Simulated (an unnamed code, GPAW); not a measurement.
# nonane-1,9-dithiol between two Pd chains: relaxation, then transmission at several levels, part 3 of 4

How well does nonane-1,9-dithiol between two Pd chains conduct once its atoms have relaxed, and how much do cheaper levels lose?

GPAW 26.7.0 and the unnamed code; unnamed-code plane waves; relaxation of the junction with the lead ends held; PAW set soft_1 (the session's first sound run).

So far, transmission at the Fermi level (one spin): step 4 (double-zeta polarised basis) 1.7e-5.

## Step 5: Single-zeta polarised basis

Level of this step: GPAW LCAO, PAW setups; Landauer transmission from Green's functions with principal layers (ASE), zero bias (GPAW).

One radial function a shell plus polarisation makes the matrices smaller; the question is what that costs.

run.py reads:

```python
import json
import numpy as np
from ase import Atoms
from ase.transport.calculators import TransportCalculator
from gpaw import GPAW, FermiDirac
from gpaw.lcao.tools import get_lcao_hamiltonian
from scipy.linalg import eigh

# The junction with lead layers at both ends, along the third cell vector
device = Atoms(
    ['Pd', 'Pd', 'Pd', 'Pd', 'Pd', 'Pd', 'Pd', 'Pd', 'S', 'H', 'H', 'C', 'C', 'H', 'H', 'H', 'H', 'C', 'C', 'H', 'H', 'H', 'H', 'C', 'C', 'H', 'H', 'H', 'H', 'C', 'C', 'H', 'H', 'H', 'H', 'C', 'S', 'Pd', 'Pd', 'Pd', 'Pd', 'Pd', 'Pd', 'Pd', 'Pd'],
    positions=[
        [8.26015, 5.38160, 1.25000],
        [8.26015, 5.38160, 3.75000],
        [8.26015, 5.38160, 6.25000],
        [8.26015, 5.38160, 8.75000],
        [8.26015, 5.38160, 11.25000],
        [8.26015, 5.38160, 13.75000],
        [8.61663, 6.67098, 15.98339],
        [7.16634, 4.56129, 15.96515],
        [7.48133, 5.88131, 17.78272],
        [9.62752, 5.29196, 18.79159],
        [8.41780, 4.01091, 19.02371],
        [8.58502, 5.09455, 19.06910],
        [8.26804, 5.65105, 20.46918],
        [8.38901, 6.74587, 20.45620],
        [7.21273, 5.45514, 20.71280],
        [10.23497, 5.16066, 21.18317],
        [9.02366, 3.96291, 21.61360],
        [9.19980, 5.04933, 21.54415],
        [9.12495, 5.67117, 22.96106],
        [9.03356, 6.76700, 22.87054],
        [7.03242, 5.37178, 23.44539],
        [10.09789, 5.49430, 23.44566],
        [8.07874, 4.04742, 23.94390],
        [8.01480, 5.14791, 23.89066],
        [8.04090, 5.72693, 25.32757],
        [8.15121, 6.82314, 25.26603],
        [7.05822, 5.55002, 25.79251],
        [10.11025, 5.25108, 25.72282],
        [8.98151, 4.08730, 26.39728],
        [9.14429, 5.16731, 26.24476],
        [9.31145, 5.87049, 27.61888],
        [9.11032, 6.94730, 27.49981],
        [7.38116, 5.38203, 28.56325],
        [10.36464, 5.79475, 27.92721],
        [8.71143, 4.27848, 28.99487],
        [8.45627, 5.32500, 28.77927],
        [8.81354, 6.35154, 30.28179],
        [7.67152, 5.76232, 32.05454],
        [9.14084, 5.02114, 33.96691],
        [8.26015, 5.38160, 36.28840],
        [8.26015, 5.38160, 38.78840],
        [8.26015, 5.38160, 41.28840],
        [8.26015, 5.38160, 43.78840],
        [8.26015, 5.38160, 46.28840],
        [8.26015, 5.38160, 48.78840]],
    cell=[[16.5203, 0.0, 0.0], [0.0, 10.7632, 0.0], [0.0, 0.0, 50.0384]],
    pbc=True)

# One principal layer of the lead: the first 5 atoms of the device
lead = Atoms(
    ['Pd', 'Pd', 'Pd', 'Pd', 'Pd'],
    positions=[
        [8.26015, 5.38160, 1.25000],
        [8.26015, 5.38160, 3.75000],
        [8.26015, 5.38160, 6.25000],
        [8.26015, 5.38160, 8.75000],
        [8.26015, 5.38160, 11.25000]],
    cell=[[16.5203, 0.0, 0.0], [0.0, 10.7632, 0.0], [0.0, 0.0, 12.5]],
    pbc=True)

settings = dict(mode='lcao', basis='szp(dzp)', xc='PBE', h=0.2,
                occupations=FermiDirac(0.1), maxiter=250,
                mixer=dict(beta=0.1, nmaxold=8, weight=100.0),
                convergence=dict(density=0.0001))
energies = np.arange(-2, 2 + 1e-9, 0.025)
eta = 0.0001
n1, n2 = 1, 1
# k and -k transmit alike, so half of the mesh across the current serves
mesh = [(i, j) for i in range(n1) for j in range(n2) if (i, j) <= (-i % n1, -j % n2)]
weights = np.array([1 if (i, j) == (-i % n1, -j % n2) else 2 for i, j in mesh]) / (n1 * n2)


def ground_state(atoms, size, txt):
    atoms.calc = GPAW(kpts={'size': size, 'gamma': True}, symmetry={'tolerance': 1e-3}, txt=txt, **settings)
    atoms.get_potential_energy()
    return atoms.calc.get_fermi_level()


def blocks(atoms, fermi, points, nz, cells):
    """H - E_F S and S between cell 0 and the cells above it, at each point across the current."""
    kz = np.arange(nz) / nz
    calc = atoms.calc.fixed_density(kpts=[(*k, z) for k in points for z in kz], symmetry='off', txt=None)
    H, S = get_lcao_hamiltonian(calc)
    H = (H - fermi * S).reshape(len(H), len(points), nz, *S.shape[1:])
    S = S.reshape(H.shape[1:])
    phases = [np.exp(-2j * np.pi * kz * R) / nz for R in cells]
    return [(np.einsum('skzij,z->ksij', H, p), np.einsum('kzij,z->kij', S, p)) for p in phases]


def pair(a, b):
    return np.block([[a, b], [b.T.conj(), a]])


def count_channels(h, s, cells, nk=240):
    """Half the number of times that the lead's bands cross each energy, unfolded to its shortest repeat."""
    b = len(h) // cells
    bands = []
    for k in (np.arange(nk + 1) + 0.5) / nk:
        hk, sk = h[:b, :b].copy(), s[:b, :b].copy()
        for R in range(1, cells):
            phase, block = np.exp(2j * np.pi * k * R), slice(R * b, (R + 1) * b)
            hk += h[:b, block] * phase + (h[:b, block] * phase).T.conj()
            sk += s[:b, block] * phase + (s[:b, block] * phase).T.conj()
        w, u = eigh(sk)
        x = u[:, w > 1e-5] / w[w > 1e-5]**0.5  # drop near-dependent combinations
        bands.append(np.r_[eigh(x.T.conj() @ hk @ x, eigvals_only=True), [1e9] * (w <= 1e-5).sum()])
    below = np.array(bands)[:, :, None] < energies
    return (below[1:] != below[:-1]).sum((0, 1)) / 2


fermi_lead = ground_state(lead, (1, 1, 9), 'lead.txt')
fermi_device = ground_state(device, (1, 1, 2), 'device.txt')
T, channels, eigen, tail, misfit, shifts = [], [], [], 0.0, 0.0, []
for first in range(0, len(mesh), 54):
    points = [(i / n1, j / n2) for i, j in mesh[first:first + 54]]
    (H0k, S0k), (H1k, S1k), (H2k, _) = blocks(lead, fermi_lead, points, 5, range(3))
    [(Hk, Sk)] = blocks(device, fermi_device, points, 2, [0])
    tail = max(tail, abs(H2k).max())
    for H0, S0, H1, S1, H, S in zip(H0k, S0k, H1k, S1k, Hk, Sk):
        n = len(S0)
        # Shift the lead onto the potential of the device's first layer
        shift = ((H[:, 0, 0] - H0[:, 0, 0]) / S0[0, 0]).real.mean()
        shifts.append(shift)
        misfit = max(misfit, abs(H[:, :n, :n] - H0 - shift * S0).max())
        Tk, Ck, Ek = [], [], []
        for s in range(len(H)):
            t = s % len(H0)  # a lead without moments serves both spins
            h1, s1 = pair(H0[t] + shift * S0, H1[t] + shift * S1), pair(S0, S1)
            leads = dict(h1=h1, s1=s1, energies=energies, eta=eta, eta1=eta, eta2=eta)
            calc = TransportCalculator(h=H[s], s=S, eigenchannels=3, **leads)
            Tk.append(calc.get_transmission())
            Ek.append(np.sort(calc.eigenchannels_ne, axis=0)[::-1])
            Ck.append(count_channels(h1, s1, 10))
        T.append(Tk)
        channels.append(Ck)
        eigen.append(Ek)
T, channels = np.array(T), np.array(channels)
mean, open_channels = np.einsum('kse,k->se', T, weights), np.einsum('kse,k->se', channels, weights)

print(f'basis functions: device {len(S)}, principal layer {n}')
print(f'Fermi level: lead {fermi_lead:.4f} eV, device {fermi_device:.4f} eV; lead shifted by {np.mean(shifts):.4f} eV')
print(f'largest coupling past the next layer {tail:.2e} eV, largest misfit of the first layer {misfit:.3f} eV')
print('  E-E_F (eV)   ' + 'T (one spin)  channels')
for e, t, c in zip(energies, mean.T, open_channels.T):
    print(f'{e:10.3f}  ', *[f'{x:11.4e}' for x in t], *[f'{x:9.4f}' for x in c])

kT = 8.617333e-5 * 300
fine = np.linspace(energies[0], energies[-1], 4001)
both = np.exp(np.interp(fine, energies, np.log(np.maximum(mean.sum(0) * 2 / len(mean), 1e-30))))
fermi = lambda mu: 1 / (1 + np.exp(np.clip((fine - mu) / kT, -200, 200)))
slope = fermi(0) * (1 - fermi(0)) / kT
G = np.trapezoid(both * slope, fine) / 2
seebeck = -np.trapezoid(both * slope * fine, fine) / (2 * G * 300) * 1e6
print(f'conductance at 300 K: {G:.5g} G0 a cell; thermopower {seebeck:.4g} uV/K')
bias = [0.1, 0.2, 0.5, 1.0, 1.5, 2.0]
current = [38.74 * np.trapezoid(both * (fermi(V / 2) - fermi(-V / 2)), fine) for V in bias]
for V, I in zip(bias, current):
    print(f'current from the zero-bias T(E) at {V} V: {I:.5g} uA')
zero = abs(energies).argmin()
json.dump(dict(energies=energies.tolist(), T=mean.tolist(), channels=open_channels.tolist(), G=G, seebeck=seebeck,
               bias=bias, current=current, tail=tail, misfit=misfit, shift=np.mean(shifts), n_device=len(S), n_lead=n,
               fermi=[fermi_lead, fermi_device], energy=device.get_potential_energy(),
               moments=device.get_magnetic_moments().tolist(), mesh=mesh, weights=weights.tolist(),
               T_k=T[:, :, zero].tolist(), eigen=np.array(eigen[0]).tolist()), open('result.json', 'w'))
```

Command:

```console
OMP_NUM_THREADS=1 OPENBLAS_NUM_THREADS=1 python run.py
```

The program printed:

```text
basis functions: device 411, principal layer 75
Fermi level: lead -4.7488 eV, device -4.5975 eV; lead shifted by -0.0004 eV
largest coupling past the next layer 1.09e-04 eV, largest misfit of the first layer 0.156 eV
  E-E_F (eV)   T (one spin)  [channel counts left out]
    -2.000    4.0605e-06
    -1.975    4.1143e-06
    -1.950    4.2184e-06
    -1.925    4.3738e-06
    -1.900    4.5805e-06
    -1.875    4.8424e-06
    -1.850    5.1710e-06
    -1.825    5.6012e-06
    -1.800    6.2132e-06
    -1.775    7.1681e-06
    -1.750    8.7693e-06
    -1.725    1.1573e-05
    -1.700    1.6537e-05
    -1.675    2.4797e-05
    -1.650    3.5350e-05
    -1.625    4.1630e-05
[...]
1.825    5.5294e-06
     1.850    5.4971e-06
     1.875    5.4671e-06
     1.900    5.4393e-06
     1.925    5.4138e-06
     1.950    5.3906e-06
     1.975    5.3695e-06
     2.000    5.3507e-06
conductance at 300 K: 1.2706e-05 G0 a cell; thermopower 19.45 uV/K
current from the zero-bias T(E) at 0.1 V: 9.8588e-05 uA
current from the zero-bias T(E) at 0.2 V: 0.0001981 uA
current from the zero-bias T(E) at 0.5 V: 0.00043059 uA
current from the zero-bias T(E) at 1.0 V: 0.00063838 uA
current from the zero-bias T(E) at 1.5 V: 0.00092602 uA
current from the zero-bias T(E) at 2.0 V: 0.0013353 uA
```

This step gave:

| Property | Result |
| --- | --- |
| conductance | 1.27e-5 G₀ |
| largest coupling past the next principal layer | 1.09e-4 eV |
| largest misfit of the first principal layer | 0.1563 eV |
| shift that aligns the lead | -4.22e-4 eV |
| basis functions of the junction | 411 |
| basis functions of a principal layer | 75 |
| transmission at the Fermi level (one spin) | 1.28e-5 |

One spin. Transmission, zone mean against energy, zero at the Fermi level:

```tsv
energy (eV)	transmission, zone mean
-2.000	4.1e-6
-1.900	4.6e-6
-1.800	6.2e-6
-1.700	1.7e-5
-1.625	4.2e-5
-1.600	3.9e-5
-1.500	2.6e-5
-1.425	3.2e-5
-1.400	3.0e-5
-1.300	7.0e-6
-1.200	3.1e-6
-1.100	3.5e-6
-1.000	6.8e-6
-0.900	1.6e-5
-0.800	1.2e-5
-0.725	2.0e-5
-0.700	9.8e-6
-0.600	2.3e-6
-0.500	2.0e-6
-0.400	6.8e-7
-0.300	7.0e-7
-0.200	7.5e-6
-0.125	1.8e-5
-0.100	1.8e-5
0.000	1.3e-5
0.100	1.0e-5
0.200	9.4e-6
0.300	9.3e-6
0.400	9.4e-6
0.500	9.5e-6
0.600	9.5e-6
0.700	9.4e-6
0.800	9.0e-6
0.900	8.6e-6
1.000	8.1e-6
1.100	7.6e-6
1.200	7.2e-6
1.300	6.8e-6
1.400	6.5e-6
1.500	6.2e-6
1.600	5.9e-6
1.700	5.7e-6
1.800	5.6e-6
1.900	5.4e-6
2.000	5.4e-6
```

Not self-consistent under bias; the bias window is split evenly. The current through one cell, from the zero-bias transmission by bias:

```tsv
bias (V)	current through one cell, from the zero-bias transmission (nA)
0.100	0.0986
0.200	0.198
0.500	0.431
1.000	0.638
1.500	0.926
2.000	1.34
```

Table of transmission of the three most open eigenchannels by energy, zero at the Fermi level:

```tsv
energy (eV)	channel 1	channel 2	channel 3
-2.000	4.0e-6	1.2e-8	2.1e-12
-1.900	4.6e-6	1.3e-8	3.5e-12
-1.800	6.2e-6	2.2e-8	8.9e-12
-1.700	1.7e-5	3.7e-8	3.8e-11
-1.600	3.9e-5	2.8e-8	1.4e-11
-1.500	2.6e-5	5.7e-10	0
-1.400	3.0e-5	1.2e-8	0
-1.300	6.9e-6	7.2e-8	0
-1.200	3.0e-6	1.5e-7	7.3e-12
-1.100	3.3e-6	2.1e-7	6.6e-11
-1.000	6.6e-6	2.4e-7	1.4e-10
-0.900	1.5e-5	5.4e-7	3.2e-10
-0.800	1.0e-5	1.4e-6	6.4e-10
-0.700	8.9e-6	9.1e-7	8.2e-10
-0.600	1.9e-6	3.7e-7	3.8e-9
-0.500	1.3e-6	6.3e-7	0
-0.400	4.1e-7	2.7e-7	2.8e-10
-0.300	5.3e-7	1.6e-7	1.9e-11
-0.200	5.0e-6	2.5e-6	7.6e-10
-0.100	1.4e-5	4.2e-6	3.5e-10
0.000	1.2e-5	6.1e-7	1.1e-10
0.100	1.0e-5	0	0
0.200	9.4e-6	0	0
0.300	9.3e-6	0	0
0.400	9.4e-6	0	0
0.500	9.5e-6	0	0
0.600	9.5e-6	0	0
0.700	9.4e-6	0	0
0.800	9.0e-6	0	0
0.900	8.6e-6	0	0
1.000	8.1e-6	0	0
1.100	7.6e-6	0	0
1.200	7.2e-6	0	0
1.300	6.8e-6	0	0
1.400	6.5e-6	0	0
1.500	6.2e-6	0	0
1.600	5.9e-6	0	0
1.700	5.7e-6	0	0
1.800	5.6e-6	0	0
1.900	5.4e-6	0	0
2.000	5.4e-6	0	0
```

The conductance, 1.3e-5 G₀, lies 29 % below that of the dzp run.

## Step 6: Minimal basis

One function for each valence shell of the setup, as for a first survey of a large system.

run.py, as its differences from that of step 5:

```diff
@@ -72,3 +72,3 @@
 
-settings = dict(mode='lcao', basis='szp(dzp)', xc='PBE', h=0.2,
+settings = dict(mode='lcao', basis='sz(dzp)', xc='PBE', h=0.2,
                 occupations=FermiDirac(0.1), maxiter=250,
```

The program printed:

```text
basis functions: device 254, principal layer 60
Fermi level: lead -4.7754 eV, device -4.6530 eV; lead shifted by 0.0007 eV
largest coupling past the next layer 1.08e-04 eV, largest misfit of the first layer 0.157 eV
  E-E_F (eV)   T (one spin)  channels
    -2.000    2.4877e-06    3.0000
    -1.975    2.4813e-06    3.0000
    -1.950    2.5033e-06    3.0000
[...]
1.975    3.2527e-06    1.0000
     2.000    3.2445e-06    1.0000
conductance at 300 K: 7.9429e-06 G0 a cell; thermopower 16.65 uV/K
current from the zero-bias T(E) at 0.1 V: 6.1685e-05 uA
current from the zero-bias T(E) at 0.2 V: 0.00012367 uA
current from the zero-bias T(E) at 0.5 V: 0.00026901 uA
current from the zero-bias T(E) at 1.0 V: 0.00040296 uA
current from the zero-bias T(E) at 1.5 V: 0.00057173 uA
current from the zero-bias T(E) at 2.0 V: 0.000848 uA
```

Numbers from this step:

```
conductance                                             : 7.94e-6 G₀
largest coupling past the next principal layer          : 1.08e-4 eV
largest misfit of the first principal layer             : 0.1565 eV
shift that aligns the lead                              : 6.62e-4 eV
basis functions of the junction                         : 254
basis functions of a principal layer                    : 60
transmission at the Fermi level (one spin)              : 7.92e-6
open channels of the lead at the Fermi level (one spin) : 4
```

The conductance, 7.9e-6 G₀, lies 56 % below that of the dzp run.

## Step 7: LDA in the dzp basis: xc = "LDA"

Back in the dzp basis, the functional changes from PBE to LDA, to set the spread between functionals beside that between bases.

run.py, as its differences from that of step 6:

```diff
@@ -72,3 +72,3 @@
 
-settings = dict(mode='lcao', basis='sz(dzp)', xc='PBE', h=0.2,
+settings = dict(mode='lcao', basis='dzp', xc='LDA', h=0.2,
                 occupations=FermiDirac(0.1), maxiter=250,
```

The program printed:

```text
basis functions: device 665, principal layer 135
Fermi level: lead -4.9819 eV, device -4.6080 eV; lead shifted by -0.0057 eV
largest coupling past the next layer 1.19e-04 eV, largest misfit of the first layer 0.218 eV
  E-E_F (eV)   T (one spin)  [channel counts left out]
    -2.000    7.3201e-07
    -1.975    6.4005e-07
    -1.950    6.4042e-07
[...]
1.975    4.4212e-06
     2.000    4.3592e-06
conductance at 300 K: 2.4303e-05 G0 a cell; thermopower 28.48 uV/K
current from the zero-bias T(E) at 0.1 V: 0.00019147 uA
current from the zero-bias T(E) at 0.2 V: 0.00039612 uA
current from the zero-bias T(E) at 0.5 V: 0.00092156 uA
current from the zero-bias T(E) at 1.0 V: 0.0014937 uA
current from the zero-bias T(E) at 1.5 V: 0.0019567 uA
current from the zero-bias T(E) at 2.0 V: 0.0038413 uA
```

This step gave:

```
conductance                                    : 2.43e-5 G₀
largest coupling past the next principal layer : 1.19e-4 eV
largest misfit of the first principal layer    : 0.2179 eV
shift that aligns the lead                     : -0.005663 eV
basis functions of the junction                : 665
basis functions of a principal layer           : 135
transmission at the Fermi level (one spin)     : 2.30e-5
```

The conductance, 2.4e-5 G₀, lies 35 % above that of the dzp run.

## Step 8: The structure as built: geometry = "as built"

The dzp basis with PBE on the structure as first built shows what the relaxation was worth.

run.py, as its differences from that of step 7:

```diff
@@ -18,35 +18,35 @@
         [8.26015, 5.38160, 13.75000],
-        [8.61663, 6.67098, 15.98339],
-        [7.16634, 4.56129, 15.96515],
-        [7.48133, 5.88131, 17.78272],
-        [9.62752, 5.29196, 18.79159],
-        [8.41780, 4.01091, 19.02371],
-        [8.58502, 5.09455, 19.06910],
-        [8.26804, 5.65105, 20.46918],
-        [8.38901, 6.74587, 20.45620],
-        [7.21273, 5.45514, 20.71280],
-        [10.23497, 5.16066, 21.18317],
-        [9.02366, 3.96291, 21.61360],
-        [9.19980, 5.04933, 21.54415],
-        [9.12495, 5.67117, 22.96106],
-        [9.03356, 6.76700, 22.87054],
-        [7.03242, 5.37178, 23.44539],
-        [10.09789, 5.49430, 23.44566],
-        [8.07874, 4.04742, 23.94390],
-        [8.01480, 5.14791, 23.89066],
-        [8.04090, 5.72693, 25.32757],
-        [8.15121, 6.82314, 25.26603],
-        [7.05822, 5.55002, 25.79251],
-        [10.11025, 5.25108, 25.72282],
-        [8.98151, 4.08730, 26.39728],
-        [9.14429, 5.16731, 26.24476],
-        [9.31145, 5.87049, 27.61888],
-        [9.11032, 6.94730, 27.49981],
-        [7.38116, 5.38203, 28.56325],
-        [10.36464, 5.79475, 27.92721],
-        [8.71143, 4.27848, 28.99487],
-        [8.45627, 5.32500, 28.77927],
-        [8.81354, 6.35154, 30.28179],
-        [7.67152, 5.76232, 32.05454],
-        [9.14084, 5.02114, 33.96691],
+        [8.26015, 5.38160, 16.25000],
+        [8.26015, 5.38160, 18.75000],
+        [10.25639, 6.61771, 18.36085],
+        [12.49285, 6.35862, 19.18181],
+        [11.53319, 4.88948, 19.42773],
+        [11.51668, 5.98147, 19.50289],
+        [11.21682, 6.41806, 20.93529],
+        [11.19149, 7.51320, 20.99688],
+        [10.22899, 6.04758, 21.23212],
+        [13.27030, 6.19433, 21.54661],
+        [12.27076, 4.78693, 21.89197],
+        [12.27927, 5.88371, 21.90076],
+        [12.11017, 6.38784, 23.33818],
+        [12.10154, 7.48443, 23.34441],
+        [9.96564, 6.17381, 23.45907],
+        [12.99527, 6.07492, 23.90278],
+        [10.85383, 4.75908, 24.01465],
+        [10.84895, 5.85563, 24.02405],
+        [10.67980, 6.35793, 25.46301],
+        [10.72251, 7.45361, 25.47819],
+        [9.67420, 6.07519, 25.79405],
+        [12.72204, 6.06194, 26.10487],
+        [11.66884, 4.68748, 26.42031],
+        [11.71499, 5.78310, 26.43387],
+        [11.54409, 6.28696, 27.87262],
+        [11.57582, 7.38385, 27.87727],
+        [9.37556, 6.19627, 28.03214],
+        [12.41044, 5.93949, 28.45051],
+        [10.20268, 4.69948, 28.49708],
+        [10.25971, 5.79193, 28.53242],
+        [10.19988, 6.31337, 30.27171],
+        [8.26015, 5.38160, 31.28840],
+        [8.26015, 5.38160, 33.78840],
         [8.26015, 5.38160, 36.28840],
@@ -72,3 +72,3 @@
 
-settings = dict(mode='lcao', basis='dzp', xc='LDA', h=0.2,
+settings = dict(mode='lcao', basis='dzp', xc='PBE', h=0.2,
                 occupations=FermiDirac(0.1), maxiter=250,
```

The program printed:

```text
basis functions: device 665, principal layer 135
Fermi level: lead -4.5901 eV, device -4.3395 eV; lead shifted by -0.0043 eV
largest coupling past the next layer 1.07e-04 eV, largest misfit of the first layer 0.066 eV
  E-E_F (eV)   T (one spin)  [channel counts left out]
    -2.000    1.4114e-04
    -1.975    1.2961e-04
    -1.950    1.2024e-04
[...]
1.975   -8.5969e-10
     2.000   -7.1880e-10
conductance at 300 K: 0.00022705 G0 a cell; thermopower 5.854 uV/K
current from the zero-bias T(E) at 0.1 V: 0.0017541 uA
current from the zero-bias T(E) at 0.2 V: 0.0034514 uA
current from the zero-bias T(E) at 0.5 V: 0.0077048 uA
current from the zero-bias T(E) at 1.0 V: 0.012313 uA
current from the zero-bias T(E) at 1.5 V: 0.013637 uA
current from the zero-bias T(E) at 2.0 V: 0.014496 uA
```

Numbers from this step:

| Property | Result |
| --- | --- |
| conductance | 2.27e-4 G₀ |
| largest coupling past the next principal layer | 1.07e-4 eV |
| largest misfit of the first principal layer | 0.06571 eV |
| shift that aligns the lead | -0.004281 eV |
| transmission at the Fermi level (one spin) | 2.28e-4 |

One spin. The transmission, zone mean by energy, zero at the Fermi level:

```tsv
energy (eV)	transmission, zone mean
-2.000	1.4e-4
-1.900	1.1e-4
-1.800	9.8e-5
-1.700	1.1e-4
-1.600	1.4e-4
-1.500	2.8e-4
-1.400	7.8e-4
-1.375	8.5e-4
-1.300	4.0e-4
-1.200	8.4e-5
-1.100	2.1e-5
-1.000	2.7e-5
-0.900	2.3e-5
-0.800	6.1e-5
-0.700	7.4e-5
-0.600	5.1e-5
-0.500	7.0e-5
-0.400	1.5e-4
-0.300	4.4e-4
-0.200	3.3e-4
-0.100	2.4e-4
0.000	2.3e-4
0.100	2.2e-4
0.200	4.5e-6
0.300	4.7e-6
0.400	4.4e-6
0.500	4.2e-6
0.600	3.9e-6
0.700	3.7e-6
0.800	3.4e-6
0.900	3.1e-6
1.000	2.7e-6
1.100	2.3e-6
1.200	1.9e-6
1.300	1.5e-6
1.400	1.1e-6
1.500	6.6e-7
1.600	3.2e-7
1.700	9.4e-8
1.800	1.1e-8
1.900	-1.7e-9
2.000	0
```

The conductance, 2.3e-4 G₀, lies a factor of 13 above that of the dzp run.

## Step 9: All levels side by side

The runs compared:

```tsv
no.	run	conductance (G₀)
1	dzp	1.80e-5
2	szp	1.27e-5
3	sz	7.94e-6
4	dzp LDA	2.43e-5
5	asbuilt	2.27e-4
```

(Part 3 of 4 ends here.)

[Logs are printed without paths, hosts, clocks, repeated set-up lines and the standing remarks that a program may print on its own settings, such as how far it seeks lower states.]

[Hosts, paths, dates, database ids (printed as entryN), source tags and the programs' standing remarks are cut or masked in the printed files.]
